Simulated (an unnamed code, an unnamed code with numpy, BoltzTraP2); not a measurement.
# BaCaS2 (invented, CuAu-ordered zincblende type): deformation potentials from strained cells, part 2 of 2

What does a small strain do to the gap and valleys of BaCaS2 (invented, CuAu-ordered zincblende type)? The cell was relaxed beforehand at this level; its volume lies 7.1 % under that of the starting entry.

unnamed code; DFT PBE, scalar-relativistic, plane waves, PAW.

So far. Step 5 (Strained cell: uniform, -0.5 %): The pressure is 0.50 GPa.

## 9. Strained cell: along z, -0.5 %

The same strain reversed: the difference of the two runs gives the linear term.

The cell differs from the one that the last finished run ended in (c 6.580 → 6.514 Å).

input.yaml reads:

```yaml
crystal:
  lattice:
    - [4.7479393658, 0.0, 0.0]
    - [0.0, 4.7479393658, 0.0]
    - [0.0, 0.0, 6.5140986483]
  atoms:
    - { symbol: Ca, position: [0.0, 0.0, 0.0] }
    - { symbol: Ba, position: [0.5, 0.5, 0.5] }
    - { symbol: S, position: [0.0, 0.5, 0.2153423656] }
    - { symbol: S, position: [0.5, 0.0, 0.7846576344] }
kpoints:
  mp_grid: { grid: [6, 6, 4] }
hamiltonian:
  xc: pbe
scf:
  occupations: { method: gaussian, width: 0.01 }
  n_extra_bands: 7
output:
  forces: true
  stress: true
  eigenvalues: true
  eigenstates: { kpoints: [[0.0, 0.0, 0.0], [0.5, 0.5, 0.0]] }
  write_potential: true
  volumetric_format: npy
relax:
  adjacent_minimum: "off"
  f_tol: 0.002
  max_steps: 30
```

The run is started by

```
$ dft run input.yaml --threads 2 --pin off --max-ram 5120MiB --backend cpu --events-out ev --progress --plain --runs-dir out
```

Numbers of over 12 decimals in the logs are rounded to 6 here.

Log:

```text
[...]
Crystal: 4 atoms, lattice volume = 146.847 Å³
Basis set: ecut = 420 eV, 2829 PW (Γ), exchange–correlation on 64×64×90 points (8 copies of the dense FFT grid, shifted against one another)
Bands: 23, of which v1, the nominal top of the filled ones, is band 16 counted from 1 (15 counted from 0)
Symmetry: 8 space group operations
[...]
k-point 29: bands = [... 12 lower, 2.5991, 2.7294, 2.9636, 2.9636, 6.6638, 6.6638, 7.0881, 8.3364, ... 3 higher]
--- Relaxed structure (3 steps of the walk, 3 accepted, 0 SCFs on fresh bases) ---
  F+E_penalty+E_count = -9578.03552146 eV   max|allowed force component| = 5.667e-5 eV/Å
  atoms:
    - { symbol: Ca, position: [0, 0.0, 0.0] }
    - { symbol: Ba, position: [0.5, 0.5, 0.5] }
    - { symbol: S, position: [0, 0.5, 0.214956] }
    - { symbol: S, position: [0.5, 0.0, 0.785044] }
[key lines of the parts left out:]
SCF converged after 4 iterations
Free energy (F): -9578.035521 eV
Fermi energy:    4.681650 eV
P = ⅓ Tr σ = 0.1545 GPa (1.545 kbar)
```

The job ended after 14 s (2 threads of Intel Xeon Platinum 8259CL at 2.50GHz (Skylake/Cascade Lake), shared host; peak memory 0.49 GiB).

From the run's Fermi level; bands 1 to 16 are filled. Levels at the listed points:

```
 k1   k2  k3  band 14 (eV)  band 15 (eV)  band 16 (eV)  band 17 (eV)  band 18 (eV)  band 19 (eV)
  0    0   0        -2.129        -1.791        -1.791         1.235         1.862         3.259
0.5  0.5   0        -1.789        -1.789        -1.235         2.089         2.089         2.436
```

## 10. Deformation potentials

Levels of different cells share no zero. Differences between bands need none; single edges are taken against the potential at the nuclei and a deep semicore band.

This step: DFT PBE, scalar-relativistic, plane waves, PAW (unnamed code with numpy post-processing).

This step gave:

- modulus for uniform scaling (Voigt): 32.6 GPa
- conduction volume potential: 2.637 eV, from the deepest semicore band
- valence volume potential: 3.464 eV, from the deepest semicore band
- longitudinal constants: 44.3, 44.3, 31.3 GPa, along x, y and z of the run's Cartesian frame, ions relaxed
- effective acoustic potentials: 2.55, 3.32 eV, electrons and holes, as the scattering model takes them: the volume part, with a shear part where a uniaxial potential or b and d were obtained; below cubic symmetry the r.m.s. over the strain directions that were run, each counted once
- bulk modulus: 31.2 GPa
- volume deformation potential of the gap: -0.826 eV, dE_gap/dlnV
- pressure coefficient of the gap: 17.5 meV/GPa

Central differences at +-0.005; hydro per unit volume strain; mean over a degenerate set; potential at the nuclei: smooth potential under a Gaussian of 0.2 Å, mean over atoms; neither reference gives absolute potentials. Deformation, by row:

```
strain        band  point  kx (Å⁻¹)  ky (Å⁻¹)  kz (Å⁻¹)  dE/d(strain), from the electrostatic potential at the nuclei (eV)  the same from the deepest semicore band (eV)  lowest branch less the mean (eV)  highest branch less the mean (eV)
 hydro  conduction      Γ         0         0         0                                                              0.493                                         2.637                                 -                                  -
 hydro     valence      M    -0.662    -0.662         0                                                              1.319                                         3.464                                 -                                  -
    xx  conduction      Γ         0         0         0                                                              0.495                                         2.873                                 -                                  -
    xx     valence      M    -0.662    -0.662         0                                                              1.479                                         3.857                                 -                                  -
    zz  conduction      Γ         0         0         0                                                              0.488                                         2.173                                 -                                  -
    zz     valence      M    -0.662    -0.662         0                                                              1.001                                         2.686                                 -                                  -
```

One per cent more volume, by uniform scaling, moves the gap of 2.47 eV by -8 meV.

## 11. Outcome

```json
{
 "modulus for uniform scaling (Voigt)": "32.6 GPa",
 "conduction volume potential": "2.637 eV, from the deepest semicore band",
 "valence volume potential": "3.464 eV, from the deepest semicore band",
 "longitudinal constants": "44.3, 44.3, 31.3 GPa, along x, y and z of the run's Cartesian frame, ions relaxed",
 "effective acoustic potentials": "2.55, 3.32 eV, electrons and holes, as the scattering model takes them: the volume part, with a shear part where a uniaxial potential or b and d were obtained; below cubic symmetry the r.m.s. over the strain directions that were run, each counted once",
 "bulk modulus": "31.2 GPa",
 "volume deformation potential of the gap": "-0.826 eV, dE_gap/dlnV",
 "pressure coefficient of the gap": "17.5 meV/GPa"
}
```

The gap changes by -0.83 eV per unit of uniform volume strain, and by 18 meV per GPa of hydrostatic pressure. Uniform shrinking of the cell opens the gap. Pressure strains the axes unevenly, so the pressure coefficient follows from the strain along each axis and is not the volume potential over the bulk modulus. Differences between bands need no reference. Shifts of a single edge depend on the reference, and neither one used here is absolute. Spin–orbit coupling is left out, which can shift and split bands of the heavier elements. The structure was built on a prototype and is not known to exist; its stability against other structures was not tested. Below cubic symmetry pressure strains the axes unequally, so the pressure coefficient is built from the potentials along the axes and differs from −a/B.

[Launcher and loader lines and one remark on files are left out of these logs.]

[Logs are printed without paths, hosts, clocks, repeated set-up lines and the standing remarks that a program may print on its own settings, such as how far it seeks lower states.]

[Hosts, paths, dates, database ids (printed as entryN), source tags and the programs' standing remarks are cut or masked in the printed files.]
